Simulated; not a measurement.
# A defect in a wire: InAs wire along [110], 2 atoms a period, H-terminated, Mn in place of one edge or surface As, part 2 of 4

What does the defect do to the conductance?

DFT PBE, plane waves, PAW; relaxation of a wire's period (the session's first sound run).

So far. Step 2 (The relaxed wire): The cell's length comes to 4.531 Å with spin left out.

## (3) The perfect wire

This step: DFT PBE, plane waves, PAW; channels and complex bands of a perfect wire.

At the relaxed period the Bloch states of the perfect wire are found at each energy: those that move forward count the open channels, and those that decay describe how a disturbance dies away inside the wire itself. An energy step of 0.035 eV is under the 0.039 eV that the program asks for its thermal average at 300 K.

Input file input.yaml:

```yaml
crystal:
  lattice:
    - [10.27, 0.0, 0.0]
    - [0.0, 9.707, 0.0]
    - [0.0, 0.0, 4.5307204761]
  atoms:
    - { symbol: H, position: [0.347768556, 0.660772767, 0.0] }
    - { symbol: In, position: [0.420752092, 0.499985981, 0.0] }
    - { symbol: As, position: [0.566915626, 0.499985981, 0.5] }
    - { symbol: H, position: [0.664873718, 0.382970602, 0.5] }
    - { symbol: H, position: [0.664873718, 0.61700136, 0.5] }
    - { symbol: H, position: [0.347768556, 0.339199195, 0.0] }
kpoints:
  mp_grid: { grid: [1, 1, 18] }
scf:
  occupations: { method: fermi_dirac, width: 0.05 }
hamiltonian:
  xc: pbe
output:
  transmission:
    e_range: [-1.26, 1.26]
    de: 0.035
    kmesh: [1, 1]
    reduced_basis: true
    leads: [[0, 0]]
basis:
  ecutwfc: "350 eV"
```

The run is started by

```sh
$ dft run input.yaml --threads 4 --pin off --max-ram 16384MiB --backend cpu --events-out ev --progress --plain --runs-dir out
```

Numbers of over 12 decimals in the logs are rounded to 6 here.

What it wrote:

```text
Warning: basis.ecutwfc = 350 eV is below the records' recommended 420 eV, and the density's cutoff is lower with it unless basis.ecutrho_ratio is high enough to keep the records' density cutoff: compare with a run at a higher cutoff
[...]
Crystal: 6 atoms, lattice volume = 451.672 Å³
Basis set: ecut = 350 eV, 6719 PW (Γ)
Bands: 22, of which v1, the nominal top of the filled ones, is band 16 counted from 1 (15 counted from 0)
Symmetry: 4 space group operations
[...]
k-points: 10 of 18
[...]
SCF iter   1: F=—  HF=-10516.358514 eV  |F-HF|=—  |Δ(HF+E_count)|=         —  Δρ=1.66e-3  dr2=3.72e-2  ethr=1.77e-3  ⟨swp⟩=6.8  Hψ=1262  notcnv=0
[...]
SCF iter   6: F=-10516.356083 eV  HF=-10516.356083 eV  |F-HF|=1.99e-7  |Δ(HF+E_count)|=   3.40e-7  Δρ=4.27e-6  dr2=6.62e-8  ethr=3.13e-10  ⟨swp⟩=10.1  Hψ=974  notcnv=0
SCF 1 converged in 6 iterations: F = -10516.356083 eV  dr2 = 6.62e-8
[...]
transmission: 6 of 36 steps passed
transmission: 12 of 36 steps passed
[...]
transmission: 36 of 36 steps passed
Second SCF, for the conductance: iteration 1, dr2 7.018e-8 eV
Second SCF, for the conductance: iteration 2, dr2 1.405e-8 eV
transmission: 6 of 36 steps passed
transmission: 12 of 36 steps passed
[...]
transmission: 36 of 36 steps passed
SCF converged after 6 iterations
Free energy (F): -10516.356083 eV
[...]
Internal energy: -10516.356083 eV  (E = F + TS)
E sigma→0 (E₀):  -10516.356083 eV
Fermi energy:    -2.624933 eV
[...]
--- Band table (eV; the first three rows and the last of 10) ---
  k-point 0: bands = [... 12 lower, -7.9795, -5.5266, -5.3969, -4.2957, -0.9756, 0.5455, 0.8237, 0.9161, ... 2 higher]
  k-point 1: bands = [... 12 lower, -7.9752, -5.5679, -5.3948, -4.3490, -0.8439, 0.5378, 0.8286, 0.9233, ... 2 higher]
  k-point 2: bands = [... 12 lower, -7.9627, -5.6927, -5.3893, -4.4697, -0.4954, 0.5075, 0.8419, 0.9518, ... 2 higher]
  k-point 9: bands = [... 12 lower, -7.8321, -6.8540, -5.3344, -4.8958, 0.0508, 0.8378, 0.9348, 2.0669, ... 2 higher]
--- Transmission ---
  basis      : 731 plane waves across, 6 finite elements along
  points     : 1, standing for a mesh of 1 x 1
  filling    : by a second SCF (2 iterations) under fermi_dirac of width 0.025852 eV on a mesh of 1 x 1 x 36, whose Fermi level is -2.629819 eV
  energies   : 73 from -1.260000 to 1.260000 eV about the Fermi level, 0.035000 eV apart; the leads are filled to 0.000000 eV, and channels, transmission and decay are at 0.000000 eV
  crystal 0  : H4In1As1, at the sites [0, 0], period 4.5307 Å: whole cells are its period
    offset         : up to 0.0000 Å between an atom of the period and one for which it stands
    channels       : 0.000000e0 a spin
    conductance    : none, crystal 0 has no channel at the energies, or these end too early or step too widely for 300 K: set another output.transmission.e_range or a lower de, or, where they end at an eighth of basis.ecutwfc, a higher one
    slowest decay  : 0.2076 /Å at (0.0000, 0.0000)
```

Run time: 65 s. Hardware: 4 threads of Arm Neoverse V2, shared host; peak memory 0.85 GiB; 3.7 min of CPU time.

Numbers from this step:

```yaml
channels_at_the_energy_nearest_the_fermi_level_one_spin: 0
slowest_decay_in_the_lead_at_the_energy_nearest_the_fermi_level: 0.2076 Å⁻¹
band_gap: 3.320 eV
```

The open channels of the lead, one spin stays at 0 for energy from -1.26 to 1.26 eV.

The slowest values at each energy, most degenerate partners merged, listed up to 1.5 1/Å. Table of Im kz of the slowest decaying states by energy, zero at the Fermi level:

```tsv
energy (eV)	decay 1 (Å⁻¹)	decay 2 (Å⁻¹)	decay 3 (Å⁻¹)	decay 4 (Å⁻¹)
-1.190	0.173	0.594	0.778	1.12
-1.015	0.189	0.597	0.780	1.10
-0.805	0.200	0.597	0.780	1.08
-0.595	0.207	0.595	0.778	1.05
-0.385	0.210	0.590	0.774	1.02
-0.210	0.210	0.584	0.770	1.000
0.000	0.208	0.575	0.763	0.972
0.210	0.202	0.564	0.755	0.942
0.385	0.196	0.553	0.748	0.917
0.595	0.185	0.539	0.738	0.886
0.805	0.171	0.522	0.727	0.854
1.015	0.153	0.504	0.715	0.820
1.190	0.134	0.487	0.703	0.790
```

By hand: a barrier of this wire, of length L, would pass T ∝ exp(−2κL) at this energy; with κ = 0.208 Å⁻¹ one decade takes ln 10 / (2κ) = 5.55 Å.

At the computed energy nearest the Fermi level there are 0 channels a spin; the gap is 3.32 eV.

## (4) Relaxing the junction

This step: DFT PBE, plane waves, PAW; relaxation of a junction in a wire, ends held.

System of this step: InAs wire along [110], 2 atoms a period, H-terminated, Mn in place of one edge or surface As. The cell holds 42 atoms: 28 H, 7 In, 6 As and 1 Mn. Cell: a = 10.270 Å, b = 9.707 Å, c = 31.715 Å, α = 90.0°, β = 90.0°, γ = 90.0°. Regions: held atoms, 24 atoms (16 H, 4 In and 4 As); free atoms, 18 atoms (12 H, 3 In, 2 As and 1 Mn). Vacuum lies along a and b. The structure's axis is c.

18 atoms at the defect are free to relax, while 24 stay where the perfect wire has them, so that the ends still repeat as a lead. The cutoff is set under the files' recommended one to save time.

Input file input.yaml:

```yaml
crystal:
  lattice:
    - [10.27, 0.0, 0.0]
    - [0.0, 9.707, 0.0]
    - [0.0, 0.0, 31.7150433328]
  atoms:
    - { symbol: H, position: [0.347768556, 0.660772767, 0.0] }
    - { symbol: In, position: [0.420752092, 0.499985981, 0.0] }
    - { symbol: As, position: [0.566915626, 0.499985981, 0.071428571] }
    - { symbol: H, position: [0.664873718, 0.382970602, 0.071428571] }
    - { symbol: H, position: [0.664873718, 0.61700136, 0.071428571] }
    - { symbol: H, position: [0.347768556, 0.339199195, 0.0] }
    - { symbol: H, position: [0.347768556, 0.660772767, 0.142857143] }
    - { symbol: In, position: [0.420752092, 0.499985981, 0.142857143] }
    - { symbol: As, position: [0.566915626, 0.499985981, 0.214285714] }
    - { symbol: H, position: [0.664873718, 0.382970602, 0.214285714] }
    - { symbol: H, position: [0.664873718, 0.61700136, 0.214285714] }
    - { symbol: H, position: [0.347768556, 0.339199195, 0.142857143] }
    - { symbol: H, position: [0.347768556, 0.660772767, 0.285714286] }
    - { symbol: In, position: [0.420752092, 0.499985981, 0.285714286] }
    - { symbol: As, position: [0.566915626, 0.499985981, 0.357142857] }
    - { symbol: H, position: [0.664873718, 0.382970602, 0.357142857] }
    - { symbol: H, position: [0.664873718, 0.61700136, 0.357142857] }
    - { symbol: H, position: [0.347768556, 0.339199195, 0.285714286] }
    - { symbol: H, position: [0.347768556, 0.660772767, 0.428571429] }
    - { symbol: In, position: [0.420752092, 0.499985981, 0.428571429] }
    - { symbol: Mn, position: [0.566915626, 0.499985981, 0.5], spin: 4.0 }
    - { symbol: H, position: [0.664873718, 0.382970602, 0.5] }
    - { symbol: H, position: [0.664873718, 0.61700136, 0.5] }
    - { symbol: H, position: [0.347768556, 0.339199195, 0.428571429] }
    - { symbol: H, position: [0.347768556, 0.660772767, 0.571428571] }
    - { symbol: In, position: [0.420752092, 0.499985981, 0.571428571] }
    - { symbol: As, position: [0.566915626, 0.499985981, 0.642857143] }
    - { symbol: H, position: [0.664873718, 0.382970602, 0.642857143] }
    - { symbol: H, position: [0.664873718, 0.61700136, 0.642857143] }
    - { symbol: H, position: [0.347768556, 0.339199195, 0.571428571] }
    - { symbol: H, position: [0.347768556, 0.660772767, 0.714285714] }
    - { symbol: In, position: [0.420752092, 0.499985981, 0.714285714] }
    - { symbol: As, position: [0.566915626, 0.499985981, 0.785714286] }
    - { symbol: H, position: [0.664873718, 0.382970602, 0.785714286] }
    - { symbol: H, position: [0.664873718, 0.61700136, 0.785714286] }
    - { symbol: H, position: [0.347768556, 0.339199195, 0.714285714] }
    - { symbol: H, position: [0.347768556, 0.660772767, 0.857142857] }
    - { symbol: In, position: [0.420752092, 0.499985981, 0.857142857] }
    - { symbol: As, position: [0.566915626, 0.499985981, 0.928571429] }
    - { symbol: H, position: [0.664873718, 0.382970602, 0.928571429] }
    - { symbol: H, position: [0.664873718, 0.61700136, 0.928571429] }
    - { symbol: H, position: [0.347768556, 0.339199195, 0.857142857] }
magnetization:
  spin_polarized: true
kpoints:
  mp_grid: { grid: [1, 1, 1] }
scf:
  occupations: { method: fermi_dirac, width: 0.1 }
hamiltonian:
  xc: pbe
relax:
  constraints:
    - { sites: [0, 1, 2, 3, 4, 5, 6, 7, 8, 9, 10, 11, 30, 31, 32, 33, 34, 35, 36, 37, 38, 39, 40, 41] }
  f_tol: 0.06
  max_steps: 35
basis:
  ecutwfc: "350 eV"
```

What it wrote:

```text
[...]
Warning: crystal.symmetry: narrowed to the stabiliser of the relax constraints — unitary ops 4 → 2; lowered at sites 12, 13, 17, 30, 31, 35 (the operations that carried what is held of a site onto what its image site leaves free; the constrained walk keeps no symmetry that its constraints do not admit)
[...]
Crystal: 42 atoms, lattice volume = 3161.701 Å³
Basis set: ecut = 350 eV, 47059 PW (Γ), exchange–correlation on 128×120×400 points (8 copies of the dense FFT grid, shifted against one another)
Bands: 156, of which v1, the nominal top of the filled ones, is band 112 counted from 1 (111 counted from 0)
Symmetry: 2 space group operations
k-points: 1
[...]
Starting moments: Σ|m| = 4 μB on 1 of 42 sites
[...]
SCF iter   1: F=—  HF=-72660.471252 eV  |F-HF|=—  |Δ(HF+E_count)|=         —  Δρ=1.44e-2 (↑1.39e-2 ↓1.44e-2)  dr2=2.61e1  dr2_m=9.60e-2  M=3.722 μB ∫|m|=4.258 μB  β_m=0.30  ethr=3.10e-3  ⟨swp⟩=6.5  Hψ=1312  notcnv=0  defer=30
[...]
spin=Collinear: Resta preconditioning applied to the charge; magnetization (m = ρ↑ − ρ↓) channel mixes plain (no charge-response kernel on spin).
SCF iter   2: F=—  HF=-72654.929080 eV  |F-HF|=—  |Δ(HF+E_count)|=    5.54e0  Δρ=9.01e-3 (↑8.51e-3 ↓9.01e-3)  dr2=8.74e0  dr2_m=1.81e-1  M=2.952 μB ∫|m|=4.184 μB  β_m=0.49  ethr=3.10e-3  ⟨swp⟩=2.5  Hψ=446  notcnv=0  defer=68
[...]
spin=Collinear: LDOS preconditioning applied to the charge; magnetization (m = ρ↑ − ρ↓) channel mixes plain (no charge-response kernel on spin).
SCF iter   3: F=—  HF=-72652.771400 eV  |F-HF|=—  |Δ(HF+E_count)|=    2.16e0  Δρ=3.27e-3 (↑2.63e-3 ↓3.27e-3)  dr2=1.14e0  dr2_m=1.18e-1  M=2.094 μB ∫|m|=4.327 μB  β_m=0.63  ethr=3.10e-3  ⟨swp⟩=2.5  Hψ=432  notcnv=0  defer=68
[...]
SCF iter  11: F=-72652.816218 eV  HF=-72652.816223 eV  |F-HF|=5.27e-6  |Δ(HF+E_count)|=   2.54e-5  Δρ=8.71e-6 (↑8.71e-6 ↓7.76e-6)  dr2=7.94e-6  dr2_m=7.81e-7  M=2.023 μB ∫|m|=3.759 μB  ethr=8.95e-9  ⟨swp⟩=1.0  Hψ=861  notcnv=0
SCF 1 converged in 11 iterations: F = -72652.816218 eV  dr2 = 7.94e-6
[...]
relax step   1: F+E_penalty+E_count = -72652.81621790 eV  Δ(F+E_penalty+E_count) = +0.000e0 eV  max|allowed force component| = 4.306e-1 eV/Å  Δτ_max = 0.0000 Å  (11 SCF iters, dr2 threshold 9.00e-5 eV, accepted)
[...]
Starting moments: Σ|m| = 4 μB on 1 of 42 sites; this step starts from the density that it was given
[...]
SCF iter   9: F=-72652.873501 eV  HF=-72652.873502 eV  |F-HF|=5.37e-7  |Δ(HF+E_count)|=   5.48e-6  Δρ=2.90e-6 (↑1.85e-6 ↓2.90e-6)  dr2=8.41e-7  dr2_m=6.04e-8  M=2.045 μB ∫|m|=3.981 μB  ethr=5.17e-9  ⟨swp⟩=2.0  Hψ=993  notcnv=0
SCF 2 converged in 9 iterations: F = -72652.873501 eV  dr2 = 8.41e-7
relax step   2: F+E_penalty+E_count = -72652.87350118 eV  Δ(F+E_penalty+E_count) = -5.728e-2 eV  max|allowed force component| = 2.926e-1 eV/Å  Δτ_max = 0.1943 Å  (9 SCF iters, dr2 threshold 1.16e-5 eV, accepted)
SCF iter   1: F=—  HF=-72652.803543 eV  |F-HF|=—  |Δ(HF+E_count)|=         —  Δρ=2.69e-3 (↑2.25e-3 ↓2.69e-3)  dr2=1.34e-1  dr2_m=1.18e-1  M=2.068 μB ∫|m|=3.956 μB  β_m=0.65  ethr=1.24e-3  ⟨swp⟩=4.5  Hψ=719  notcnv=0  defer=54
[...]
SCF iter   9: F=-72652.899032 eV  HF=-72652.899033 eV  |F-HF|=5.50e-7  |Δ(HF+E_count)|=   4.33e-7  Δρ=2.44e-6 (↑2.02e-6 ↓2.44e-6)  dr2=7.27e-7  dr2_m=6.21e-8  M=2.065 μB ∫|m|=3.993 μB  ethr=1.34e-9  ⟨swp⟩=2.0  Hψ=985  notcnv=0
SCF 3 converged in 9 iterations: F = -72652.899032 eV  dr2 = 7.27e-7
relax step   3: F+E_penalty+E_count = -72652.89903234 eV  Δ(F+E_penalty+E_count) = -2.553e-2 eV  max|allowed force component| = 5.369e-2 eV/Å  Δτ_max = 0.1136 Å  (9 SCF iters, dr2 threshold 5.35e-6 eV, accepted)
[...]
relax step   4: F+E_penalty+E_count = -72652.89903286 eV  Δ(F+E_penalty+E_count) = -5.225e-7 eV  max|allowed force component| = 5.363e-2 eV/Å  Δτ_max = 0.0000 Å  (5 SCF iters, accepted)
[...]
relax step   5: F+E_penalty+E_count = -72652.91609253 eV  Δ(F+E_penalty+E_count) = -1.706e-2 eV  max|allowed force component| = 1.328e-1 eV/Å  Δτ_max = 0.1831 Å  (12 SCF iters, accepted)
[...]
relax step   6: F+E_penalty+E_count = -72652.91761353 eV  Δ(F+E_penalty+E_count) = -1.521e-3 eV  max|allowed force component| = 4.394e-2 eV/Å  Δτ_max = 0.0681 Å  (9 SCF iters, dr2 threshold 1.76e-5 eV, accepted)
[...]
SCF iter   5: F=-72652.917616 eV  HF=-72652.917616 eV  |F-HF|=2.96e-8  |Δ(HF+E_count)|=   3.06e-8  Δρ=9.70e-7 (↑1.71e-7 ↓9.70e-7)  dr2=3.71e-8  dr2_m=7.98e-9  M=2.294 μB ∫|m|=3.982 μB  ethr=6.75e-12  ⟨swp⟩=1.0  Hψ=902  notcnv=0
SCF 7 converged in 5 iterations: F = -72652.917616 eV  dr2 = 3.71e-8
relax step   7: F+E_penalty+E_count = -72652.91761620 eV  Δ(F+E_penalty+E_count) = -2.671e-6 eV  max|allowed force component| = 4.383e-2 eV/Å  Δτ_max = 0.0000 Å  (5 SCF iters, accepted)
SCF converged after 5 iterations
Magnetization: 2.2942 μB (113.1471 up, 110.8529 down)
Absolute magnetization: 3.9924 μB (∫|ρ↑−ρ↓|, with the PAW one-centre terms)
[...]
Per-site moments (μB) at R_I (Å): [(3.039147242974322e-6, 0.714206), (-8.691473781193504e-6, 0.714206), (-2.9910362290025437e-5, 0.625899), (3.3496874793290345e-6, 0.625899), (3.349687479386341e-6, 0.625899), (3.0391472430832424e-6, 0.714206), (-7.190030471972399e-6, 0.714206), (-3.1185361036464926e-5, 0.714206), (-0.000129863, 0.625899), (2.163180453366139e-5, 0.625899), (2.16318045337056e-5, 0.625899), (-7.19003047 [...]
Free energy (F): -72652.917616 eV
[...]
Internal energy: -72652.832896 eV  (E = F + TS)
E sigma→0 (E₀):  -72652.875256 eV
Entropy (-TS):   -0.084720 eV (-2.017 meV/atom)
Fermi energy:    -2.878780 eV
[...]
--- Forces (eV/Å), atoms counted from 1 ---
  atom   1  H     -0.00252084     0.00520522    -0.00118112
  atom   2  In    -0.00159405     0.00000000     0.00515841
  atom   3  As    -0.01303332     0.00000000     0.00039285
  atom   4  H      0.01007166    -0.01042894    -0.00071177
  atom   5  H      0.01007166     0.01042894    -0.00071177
  atom   6  H     -0.00252084    -0.00520522    -0.00118112
  atom   7  H     -0.00192204     0.00516689    -0.00127386
  atom   8  In    -0.00825625     0.00000000     0.00404252
  atom   9  As    -0.04078392     0.00000000     0.12626787
  atom  10  H      0.01803803    -0.01157257    -0.01156832
  atom  11  H      0.01803803     0.01157257    -0.01156832
  atom  12  H     -0.00192204    -0.00516689    -0.00127386
  atom  13  H      0.00079705    -0.00408285     0.01389339
  atom  14  In     0.01458194     0.00000000    -0.00917555
  atom  15  As    -0.04382543     0.00000000     0.00733127
  atom  16  H     -0.00670948     0.00446972    -0.00068008
  atom  17  H     -0.00670948    -0.00446972    -0.00068008
  atom  18  H      0.00079705     0.00408285     0.01389339
  atom  19  H      0.01801107    -0.01750989    -0.02924924
  atom  20  In     0.01293381     0.00000000     0.03471881
  atom  21  Mn     0.02698731     0.00000000     0.00465357
  atom  22  H     -0.01067299    -0.00851150    -0.00050939
  atom  23  H     -0.01067299     0.00851150    -0.00050939
  atom  24  H      0.01801107     0.01750989    -0.02924924
  atom  25  H      0.01637199    -0.01222740     0.02230779
  atom  26  In     0.01208701     0.00000000    -0.02189190
  atom  27  As    -0.03833920     0.00000000    -0.01772820
  atom  28  H     -0.00427066     0.00428918     0.00414300
  atom  29  H     -0.00427066    -0.00428918     0.00414300
  atom  30  H      0.01637199     0.01222740     0.02230779
  atom  31  H      0.00309570     0.01444619     0.00416937
  atom  32  In    -0.02830835     0.00000000    -0.10326572
  atom  33  As     0.01122598     0.00000000    -0.03855615
  atom  34  H      0.01102975    -0.01050111     0.00343158
  atom  35  H      0.01102975     0.01050111     0.00343158
  atom  36  H      0.00309570    -0.01444619     0.00416937
  atom  37  H     -0.00088517     0.00459706    -0.00150502
  atom  38  In    -0.01199655     0.00000000     0.01071846
  atom  39  As    -0.01271090     0.00000000    -0.00405383
  atom  40  H      0.01008353    -0.01043991    -0.00056965
  atom  41  H      0.01008353     0.01043991    -0.00056965
  atom  42  H     -0.00088517    -0.00459706    -0.00150502
  max |Σ_I F_I| component: 5.75e-6 eV/Å
--- Relaxed structure (7 steps of the walk, 7 accepted, 0 SCFs on fresh bases) ---
  F+E_penalty+E_count = -72652.91761620 eV   max|allowed force component| = 4.383e-2 eV/Å
  atoms:
    - { symbol: H, position: [0.347768556, 0.660772767, 0.0] }
    - { symbol: In, position: [0.420752092, 0.499985981, 0.0] }
    - { symbol: As, position: [0.566915626, 0.499985981, 0.071429] }
    - { symbol: H, position: [0.664873718, 0.382970602, 0.071429] }
    - { symbol: H, position: [0.664873718, 0.61700136, 0.071429] }
    - { symbol: H, position: [0.347768556, 0.339199195, 0.0] }
    - { symbol: H, position: [0.347768556, 0.660772767, 0.142857143] }
    - { symbol: In, position: [0.420752092, 0.499985981, 0.142857143] }
    - { symbol: As, position: [0.566915626, 0.499985981, 0.214285714] }
    - { symbol: H, position: [0.664873718, 0.382970602, 0.214285714] }
    - { symbol: H, position: [0.664873718, 0.61700136, 0.214285714] }
    - { symbol: H, position: [0.347768556, 0.339199195, 0.142857143] }
    - { symbol: H, position: [0.348788, 0.661433, 0.285802] }
    - { symbol: In, position: [0.420603, 0.499985981, 0.286591] }
    - { symbol: As, position: [0.558779, 0.499985981, 0.360761] }
    - { symbol: H, position: [0.657443, 0.383322, 0.360853] }
    - { symbol: H, position: [0.657443, 0.616650, 0.360853] }
    - { symbol: H, position: [0.348788, 0.338539, 0.285802] }
    - { symbol: H, position: [0.356350, 0.661930, 0.440049] }
    - { symbol: In, position: [0.428346, 0.499985981, 0.436216] }
    - { symbol: Mn, position: [0.616634, 0.499985981, 0.500220] }
    - { symbol: H, position: [0.699748, 0.363351, 0.500126] }
    - { symbol: H, position: [0.699748, 0.636621, 0.500126] }
    - { symbol: H, position: [0.356350, 0.338042, 0.440049] }
    - { symbol: H, position: [0.356871, 0.661880, 0.560723] }
    - { symbol: In, position: [0.428931, 0.499985981, 0.564475] }
    - { symbol: As, position: [0.558783, 0.499985981, 0.640009] }
    - { symbol: H, position: [0.657486, 0.383349, 0.639740] }
    - { symbol: H, position: [0.657486, 0.616623, 0.639740] }
    - { symbol: H, position: [0.356871, 0.338092, 0.560723] }
    - { symbol: H, position: [0.347768556, 0.660772767, 0.714285714] }
    - { symbol: In, position: [0.420752092, 0.499985981, 0.714285714] }
    - { symbol: As, position: [0.566915626, 0.499985981, 0.785714286] }
    - { symbol: H, position: [0.664873718, 0.382970602, 0.785714286] }
    - { symbol: H, position: [0.664873718, 0.61700136, 0.785714286] }
    - { symbol: H, position: [0.347768556, 0.339199195, 0.714285714] }
    - { symbol: H, position: [0.347768556, 0.660772767, 0.857142857] }
    - { symbol: In, position: [0.420752092, 0.499985981, 0.857142857] }
    - { symbol: As, position: [0.566915626, 0.499985981, 0.928571429] }
    - { symbol: H, position: [0.664873718, 0.382970602, 0.928571429] }
    - { symbol: H, position: [0.664873718, 0.61700136, 0.928571429] }
    - { symbol: H, position: [0.347768556, 0.339199195, 0.857142857] }
```

It took 99 s on 4 threads; peak memory 2.7 GiB; 6.5 min of CPU time.

Relaxation path:

```tsv
step	energy less that of the first step (eV)	largest force component (eV/Å)
1	0.0000	0.4306
2	-0.0573	0.2926
3	-0.0828	0.0537
4	-0.0828	0.0536
5	-0.0999	0.1328
6	-0.1014	0.0439
7	-0.1014	0.0438
```

The atoms that moved most (Å):

```tsv
atom	dx	dy	dz	length
Mn21	0.511	0.000	0.007	0.511
H23	0.358	0.190	0.004	0.406
H22	0.358	-0.190	0.004	0.406
H19	0.088	0.011	0.364	0.375
H24	0.088	-0.011	0.364	0.375
H30	0.093	-0.011	-0.340	0.352
H25	0.093	0.011	-0.340	0.352
In20	0.078	0.000	0.242	0.255
```

This step gave:

```
energy at zero smearing : -72652.8753 eV
total moment            : 2.294 μB
absolute moment         : 3.992 μB
```

(Part 2 of 4 ends here.)

[Logs are printed without paths, hosts, clocks, repeated set-up lines and the standing remarks that a program may print on its own settings, such as how far it seeks lower states.]

[Hosts, paths, dates, database ids (printed as entryN), source tags and the programs' standing remarks are cut or masked in the printed files.]
